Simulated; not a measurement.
# Br on Au(110): change of the work function, part 2 of 3

How does Br on the longbridge site change the work function of Au(110) as the layer fills?

Plane-wave DFT, PBE, built-in PAW (the session's first sound run).

So far, work function, upper face (eV): step 2 (the clean slab) 4.99; step 3 (21 atoms, coverage 0.25 ML, cell 2x2) 5.40.

## Step 4: The covered slab, k-mesh 4×5×1, coverage 0.5 ML

System of this step: Br/Au(110). The cell holds 22 atoms: 20 Au and 2 Br. Its edges and angles: a = 8.160 Å, b = 5.770 Å, c = 25.684 Å, α = 90.0°, β = 90.0°, γ = 90.0°. Vacuum lies along c.

Another coverage, to see how the dipoles act on each other as their distance changes.

input.yaml

```yaml
crystal:
  lattice:
    - [8.16, 0.0, 0.0]
    - [0.0, 5.7699913344, 0.0]
    - [0.0, 0.0, 25.6839229629]
  atoms:
    - { symbol: Au, position: [0.0, 0.0, 0.3504137593] }
    - { symbol: Au, position: [0.25, 0.25, 0.4065772136] }
    - { symbol: Au, position: [0.0, 0.0, 0.4665085224] }
    - { symbol: Au, position: [0.25, 0.25, 0.5282967679] }
    - { symbol: Au, position: [0.0, 0.0, 0.5814363947] }
    - { symbol: Au, position: [0.0, 0.5, 0.3504137593] }
    - { symbol: Au, position: [0.25, 0.75, 0.4065772136] }
    - { symbol: Au, position: [0.0, 0.5, 0.4665085224] }
    - { symbol: Au, position: [0.25, 0.75, 0.5282967679] }
    - { symbol: Au, position: [0.0, 0.5, 0.5814363947] }
    - { symbol: Au, position: [0.5, 0.0, 0.3504137593] }
    - { symbol: Au, position: [0.75, 0.25, 0.4065772136] }
    - { symbol: Au, position: [0.5, 0.0, 0.4665085224] }
    - { symbol: Au, position: [0.75, 0.25, 0.5282967679] }
    - { symbol: Au, position: [0.5, 0.0, 0.5814363947] }
    - { symbol: Au, position: [0.5, 0.5, 0.3504137593] }
    - { symbol: Au, position: [0.75, 0.75, 0.4065772136] }
    - { symbol: Au, position: [0.5, 0.5, 0.4665085224] }
    - { symbol: Au, position: [0.75, 0.75, 0.5282967679] }
    - { symbol: Au, position: [0.5, 0.5, 0.5814363947] }
    - { symbol: Br, position: [0.25, 0.0, 0.6495862407] }
    - { symbol: Br, position: [0.75, 0.5, 0.6495862407] }
kpoints:
  mp_grid: { grid: [4, 5, 1] }
hamiltonian:
  xc: pbe
scf:
  occupations: { method: fermi_dirac, width: 0.1 }
  convergence: { dr2_threshold: 1.0e-08 }
efield:
  axis: 3
  dipole_correction: true
  ramp_position: 0.97
  ramp_width: 0.06
relax:
  f_tol: 0.02
  max_steps: 60
  constraints: [{ sites: [0, 1, 5, 6, 10, 11, 15, 16] }]
output:
  bader: true
  dos: { projected: true, e_range: [-8, 4] }
  write_potential: true
  write_density: true
  volumetric_format: npy
```

The run is started by

```bash
$ dft run input.yaml --threads 4 --pin off --max-ram 12288MiB --backend cpu --events-out ev --progress --plain --runs-dir out
```

The job ended after 8.1 min (4 threads of Arm Neoverse V1, shared host; peak memory 6.3 GiB).

The steps of the relaxation:

```
step  energy less that of the first step (eV)  largest force component (eV/Å)
   1                                   0.0000                          0.4777
   2                                  -0.0627                          0.6561
   3                                  -0.1889                          0.0771
   4                                  -0.1912                          0.0353
   5                                  -0.1917                          0.0043
```

Forces are held to the 8 operations that the run works with; a distortion that breaks them can't arise in this run.

The atoms that moved most (Å):

```
atom      dx      dy      dz  length
Br21   0.000   0.000   0.134   0.134
Br22   0.000   0.000   0.134   0.134
Au20   0.063   0.000   0.082   0.104
 Au5   0.063   0.000   0.082   0.104
Au10  -0.063   0.000   0.082   0.104
Au15  -0.063   0.000   0.082   0.104
Au14   0.000  -0.064  -0.040   0.075
 Au9   0.000  -0.064  -0.040   0.075
```

Final coordinates:

```cif
data_structure
_symmetry_space_group_name_H-M 'P 1'
_symmetry_Int_Tables_number 1
_cell_length_a 8.1600
_cell_length_b 5.7700
_cell_length_c 25.6839
_cell_angle_alpha 90.000
_cell_angle_beta 90.000
_cell_angle_gamma 90.000
_cell_volume 1209.28
loop_
_atom_site_label
_atom_site_type_symbol
_atom_site_fract_x
_atom_site_fract_y
_atom_site_fract_z
_atom_site_occupancy
Au1 Au 0.00000 0.00000 0.35041 1
Au2 Au 0.25000 0.25000 0.40658 1
Au3 Au 0.00644 0.00000 0.46840 1
Au4 Au 0.25000 0.26113 0.52676 1
Au5 Au 0.00774 0.00000 0.58464 1
Au6 Au 0.00000 0.50000 0.35041 1
Au7 Au 0.25000 0.75000 0.40658 1
Au8 Au 0.99356 0.50000 0.46840 1
Au9 Au 0.25000 0.73887 0.52676 1
Au10 Au 0.99226 0.50000 0.58464 1
Au11 Au 0.50000 0.00000 0.35041 1
Au12 Au 0.75000 0.25000 0.40658 1
Au13 Au 0.49356 0.00000 0.46840 1
Au14 Au 0.75000 0.23887 0.52676 1
Au15 Au 0.49226 0.00000 0.58464 1
Au16 Au 0.50000 0.50000 0.35041 1
Au17 Au 0.75000 0.75000 0.40658 1
Au18 Au 0.50644 0.50000 0.46840 1
Au19 Au 0.75000 0.76113 0.52676 1
Au20 Au 0.50774 0.50000 0.58464 1
Br21 Br 0.25000 0.00000 0.65480 1
Br22 Br 0.75000 0.50000 0.65480 1
```

This step gave:

- energy at zero smearing: -268549.4824 eV
- work function, upper face: 5.680 eV
- work function, lower face: 5.014 eV
- dipole along the normal: -0.1733 e·Å
- step between the vacuum levels: 0.6659 eV

The density of states has structure finer than the step of the table below, so its rows give means over 0.25 eV, whole bins alone (the curve runs from -8 to 1.98 eV). Peaks (eV: height): -4.240: 87.4, -4.090: 80.6, -3.700: 76.0, -3.190: 85.8, -2.950: 79.1, -1.950: 76.3, -1.680: 94.7.

Table of density of states by energy, zero at the Fermi level; means over each step:

```
energy (eV)  density of states (states/eV a cell)
      -7.75                                  2.55
      -7.50                                  1.93
      -7.25                                  2.28
      -7.00                                  4.53
      -6.75                                  9.15
      -6.50                                  6.86
      -6.25                                  22.9
      -6.00                                  24.2
      -5.75                                  33.8
      -5.50                                  34.3
      -5.25                                  33.9
      -5.00                                  29.4
      -4.75                                  48.1
      -4.50                                  52.6
      -4.25                                  42.1
      -4.00                                  61.0
      -3.75                                  51.0
      -3.50                                  45.2
      -3.25                                  49.1
      -3.00                                  57.1
      -2.75                                  47.2
      -2.50                                  48.6
      -2.25                                  52.3
      -2.00                                  58.9
      -1.75                                  48.2
      -1.50                                  14.8
      -1.25                                  15.0
      -1.00                                  8.01
      -0.75                                  7.82
      -0.50                                  5.11
      -0.25                                  6.92
       0.00                                  6.99
       0.25                                  5.87
       0.50                                  10.1
       0.75                                  5.07
       1.00                                  4.89
       1.25                                  8.97
       1.50                                  7.82
       1.75                                  8.06
```

Projected DOS per atom over height of the atomic layer and energy from the Fermi level. Layers: Au4 Au4 Au4 Au4 Au4 Br2 from below.

Ten even steps from '0' (0.01 states/eV) to '9' (3.72 states/eV), each cell a mean:
```
000000
000000
000000
000000
000000
000000
000012
111125
865554
964661
855572
745472
756572
556563
585662
253541
255530
136420
022200
011100
000000
000000
```
Columns: height of the atomic layer (Å) from 9 to 16.8 (not evenly spaced); rows upwards: energy from the Fermi level (eV) from -7.96 to 1.95.

The relaxation took 5 steps and lowered the energy by 0.19 eV; the largest force on the free atoms ends at 0.0043 eV/Å.

The covered face has 5.68 eV, +0.69 eV against the clean one; the bare back face has moved by +0.01 eV, a measure of how thin the slab is.

## Step 5: Adsorbate added, k-mesh 7×10×1, coverage 1 ML

System of this step: Br/Au(110). The cell holds 6 atoms: 5 Au and 1 Br. Its edges and angles: a = 4.080 Å, b = 2.885 Å, c = 25.684 Å, α = 90.0°, β = 90.0°, γ = 90.0°. Vacuum lies along c.

input.yaml, the sections that differ from step 4:

```yaml
crystal:
  lattice:
    - [4.08, 0.0, 0.0]
    - [0.0, 2.8849956672, 0.0]
    - [0.0, 0.0, 25.6839229629]
  atoms:
    - { symbol: Au, position: [0.0, 0.0, 0.3504137593] }
    - { symbol: Au, position: [0.5, 0.5, 0.4065772136] }
    - { symbol: Au, position: [0.0, 0.0, 0.4665085224] }
    - { symbol: Au, position: [0.5, 0.5, 0.5282967679] }
    - { symbol: Au, position: [0.0, 0.0, 0.5814363947] }
    - { symbol: Br, position: [0.5, 0.0, 0.6495862407] }
kpoints:
  mp_grid: { grid: [7, 10, 1] }
relax:
  f_tol: 0.02
  max_steps: 60
  constraints: [{ sites: [0, 1] }]
output:
  bader: true
  write_potential: true
  write_density: true
  volumetric_format: npy
# hamiltonian, scf, efield: as in step 4
```

Elapsed: 55 s, on 4 threads; peak memory 0.83 GiB; 3.5 min of CPU time.

Relaxation path:

```
step  energy less that of the first step (eV)  largest force component (eV/Å)
   1                                   0.0000                          0.8553
   2                                  -0.1310                          0.3731
   3                                  -0.1607                          0.1193
   4                                  -0.1628                          0.0123
```

Forces are held to the 4 operations that the run works with; a distortion that breaks them can't arise in this run.

The atoms that moved most (Å):

```
atom     dx     dy      dz  length
 Br6  0.000  0.000   0.381   0.381
 Au5  0.000  0.000   0.099   0.099
 Au3  0.000  0.000   0.054   0.054
 Au4  0.000  0.000  -0.046   0.046
```

The relaxed structure:

```cif
data_structure
_symmetry_space_group_name_H-M 'P 1'
_symmetry_Int_Tables_number 1
_cell_length_a 4.0800
_cell_length_b 2.8850
_cell_length_c 25.6839
_cell_angle_alpha 90.000
_cell_angle_beta 90.000
_cell_angle_gamma 90.000
_cell_volume 302.32
loop_
_atom_site_label
_atom_site_type_symbol
_atom_site_fract_x
_atom_site_fract_y
_atom_site_fract_z
_atom_site_occupancy
Au1 Au 0.00000 0.00000 0.35041 1
Au2 Au 0.50000 0.50000 0.40658 1
Au3 Au 0.00000 0.00000 0.46862 1
Au4 Au 0.50000 0.50000 0.52649 1
Au5 Au 0.00000 0.00000 0.58530 1
Br6 Br 0.50000 0.00000 0.66442 1
```

The relaxation took 4 steps and lowered the energy by 0.16 eV; the largest force on the free atoms ends at 0.012 eV/Å.

The covered face has 5.57 eV, +0.58 eV against the clean one; the bare back face has moved by +0.04 eV, a measure of how thin the slab is.

## Step 6: Work function against coverage

This step: plane-wave DFT, PBE, built-in PAW; work function against coverage.

The runs are now put side by side.

This step gave:

```yaml
work_function_of_the_clean_face: 4.995 eV
largest_change_of_the_work_function: 0.6853 eV
```

The work function of the covered face by coverage:

```
coverage (adsorbates/nm²)  work function of the covered face (eV)
                     0.00                                    4.99
                     2.12                                    5.40
                     4.25                                    5.68
                     8.50                                    5.57
```

The dipole per adsorbate comes from the change of the cell's dipole. Coverage, by row:

```
coverage (1/nm²)  coverage (ML)  work function (eV)  change (eV)  dipole per adsorbate, positive end outwards (debye)  mean height of the added atoms over the highest substrate atom (Å)
           2.124           0.25               5.401       0.4059                                               -0.488                                                               1.825
           4.248            0.5                5.68       0.6853                                               -0.424                                                               1.802
           8.496              1               5.571       0.5761                                               -0.167                                                               2.032
```

## Step 7: The slab at 0.25 ML, atoms frozen

This step: plane-wave DFT, PBE, built-in PAW.

System of this step: Br/Au(110). The cell holds 21 atoms: 20 Au and 1 Br. Cell: a = 8.160 Å, b = 5.770 Å, c = 25.684 Å, α = 90.0°, β = 90.0°, γ = 90.0°. Vacuum lies along c.

To see where the charge goes, the covered slab, the bare substrate and the adsorbate layer are each run at the same frozen positions and on the same grid.

input.yaml

```yaml
crystal:
  lattice:
    - [8.16, 0.0, 0.0]
    - [0.0, 5.7699913344, 0.0]
    - [0.0, 0.0, 25.6839229629]
  atoms:
    - { symbol: Au, position: [0.0, 0.0, 0.3504137593] }
    - { symbol: Au, position: [0.25, 0.25, 0.4065772136] }
    - { symbol: Au, position: [-0.0091986942, 0.0, 0.4690742074] }
    - { symbol: Au, position: [0.25, 0.2517774112, 0.5214002385] }
    - { symbol: Au, position: [0.0140372401, 0.0, 0.5867547801] }
    - { symbol: Au, position: [0.0, 0.5, 0.3504137593] }
    - { symbol: Au, position: [0.25, 0.75, 0.4065772136] }
    - { symbol: Au, position: [-0.0132296414, 0.5, 0.4676444152] }
    - { symbol: Au, position: [0.25, 0.7482225888, 0.5214002385] }
    - { symbol: Au, position: [0.0116930199, 0.5, 0.5806660306] }
    - { symbol: Au, position: [0.5, 0.0, 0.3504137593] }
    - { symbol: Au, position: [0.75, 0.25, 0.4065772136] }
    - { symbol: Au, position: [0.5091986942, 0.0, 0.4690742074] }
    - { symbol: Au, position: [0.75, 0.2437696367, 0.5363213719] }
    - { symbol: Au, position: [0.4859627599, 0.0, 0.5867547801] }
    - { symbol: Au, position: [0.5, 0.5, 0.3504137593] }
    - { symbol: Au, position: [0.75, 0.75, 0.4065772136] }
    - { symbol: Au, position: [0.5132296414, 0.5, 0.4676444152] }
    - { symbol: Au, position: [0.75, 0.7562303633, 0.5363213719] }
    - { symbol: Au, position: [0.4883069801, 0.5, 0.5806660306] }
    - { symbol: Br, position: [0.25, 0.0, 0.6577997389] }
kpoints:
  mp_grid: { grid: [4, 5, 1] }
hamiltonian:
  xc: pbe
scf:
  occupations: { method: fermi_dirac, width: 0.1 }
  convergence: { dr2_threshold: 1.0e-08 }
efield:
  axis: 3
  dipole_correction: true
  ramp_position: 0.97
  ramp_width: 0.06
output:
  write_potential: true
  write_density: true
  volumetric_format: npy
```

The job ended after 2.3 min (4 threads; peak memory 5.9 GiB; 8.8 min of CPU time).

Numbers from this step:

| Quantity | Value |
| --- | --- |
| energy at zero smearing | -265765.3730 eV |
| work function, upper face | 5.401 eV |
| work function, lower face | 5.022 eV |
| dipole along the normal | -0.09850 e·Å |
| step between the vacuum levels | 0.3786 eV |

The work function of the upper face is 5.40 eV.

## Step 8: The substrate of the 0.25 ML cell alone

System of this step: Br/Au(110), substrate alone, atoms held. The cell holds 20 atoms: 20 Au. Cell: a = 8.160 Å, b = 5.770 Å, c = 25.684 Å, α = 90.0°, β = 90.0°, γ = 90.0°. Vacuum lies along c.

The second part, atoms unmoved.

input.yaml: that of step 7 with these lines changed.

```diff
@@ -26,3 +26,2 @@
     - { symbol: Au, position: [0.4883069801, 0.5, 0.5806660306] }
-    - { symbol: Br, position: [0.25, 0.0, 0.6577997389] }
 kpoints:
```

The job ended after 2.1 min (4 threads; peak memory 5.7 GiB).

Numbers from this step:

```yaml
energy_at_zero_smearing: -262981.0876 eV
work_function_upper_face: 4.949 eV
work_function_lower_face: 4.970 eV
dipole_along_the_normal: 0.005500 e·Å
step_between_the_vacuum_levels: -0.02114 eV
```

The work function of the upper face is 4.95 eV.

## Step 9: The adsorbate layer of the 0.25 ML cell alone

System of this step: Br/Au(110), adsorbate layer alone, atoms held. The cell holds 1 atom: 1 Br. Its edges and angles: a = 8.160 Å, b = 5.770 Å, c = 25.684 Å, α = 90.0°, β = 90.0°, γ = 90.0°. Vacuum lies along c.

The third part; a free layer of atoms may carry a moment, so spin is on.

input.yaml, the sections that differ from step 8:

```yaml
crystal:
  lattice:
    - [8.16, 0.0, 0.0]
    - [0.0, 5.7699913344, 0.0]
    - [0.0, 0.0, 25.6839229629]
  atoms:
    - { symbol: Br, position: [0.25, 0.0, 0.6577997389], spin: 1.0 }
magnetization:
  spin_polarized: true
# kpoints, hamiltonian, scf, efield, output: as in step 8
```

Run time: 23 s. Hardware: 4 threads; peak memory 1.2 GiB.

Numbers from this step:

```yaml
energy_at_zero_smearing: -2781.8408 eV
total_moment: 0.9983 μB
site_moments: 0.9931 μB
work_function_upper_face: 7.387 eV
dipole_along_the_normal: -1.94e-6 e·Å
```

Site moment by atom:

```
atom  site moment (μB)
 Br1             0.993
```

The free layer carries a moment of 1.0 μB a cell.

## Step 10: Where the charge went at 0.25 ML

This step: plane-wave DFT, PBE, built-in PAW; density difference on adsorption.

The densities of the parts are taken from that of the whole and averaged over planes; the first moment of what is left gives the step in the potential.

Numbers from this step:

- largest charge moved: -0.001993 e/Å²
- potential step from the moved charge: 0.4005 eV

Planar mean, whole system less its parts. Table of electron density difference by z:

z (Å), electron density difference (e/Å³) and a bar from the least value:
```
      4.0    0.00000 #################
      4.5    0.00000 #################
      5.0    0.00000 #################
      5.5    0.00001 #################
      6.0    0.00002 ##################
      6.5    0.00004 ##################
      7.0    0.00008 ##################
      7.5    0.00013 ##################
      8.0    0.00002 ##################
      8.5   -0.00012 ################
      9.0   -0.00023 ################
      9.5   -0.00003 #################
     10.0   -0.00013 ################
     10.5    0.00017 ###################
     11.0    0.00015 ###################
     11.5    0.00000 #################
     12.0   -0.00038 ###############
     12.5    0.00009 ##################
     13.0    0.00011 ##################
     13.5    0.00040 ####################
     14.0    0.00054 #####################
     14.5   -0.00078 ###########
     15.0   -0.00122 ########
     15.5   -0.00228 
     16.0   -0.00050 ##############
     16.5    0.00139 ############################
     17.0    0.00165 ##############################
     17.5    0.00080 ########################
     18.0   -0.00003 #################
     18.5   -0.00005 #################
     19.0   -0.00001 #################
     19.5    0.00000 #################
     20.0    0.00000 #################
     20.5    0.00000 #################
     21.0    0.00000 #################
     21.5    0.00000 #################
```

(Part 2 of 3 ends here.)

[Logs are printed without paths, hosts, clocks, repeated set-up lines and the standing remarks that a program may print on its own settings, such as how far it seeks lower states.]

[Hosts, paths, dates, database ids (printed as entryN), source tags and the programs' standing remarks are cut or masked in the printed files.]

[Maps of the electrostatic potential energy from the program leave out the sawtooth potential of an applied field or a dipole correction, so their vacuum need not be flat; planar profiles and work functions include it.]
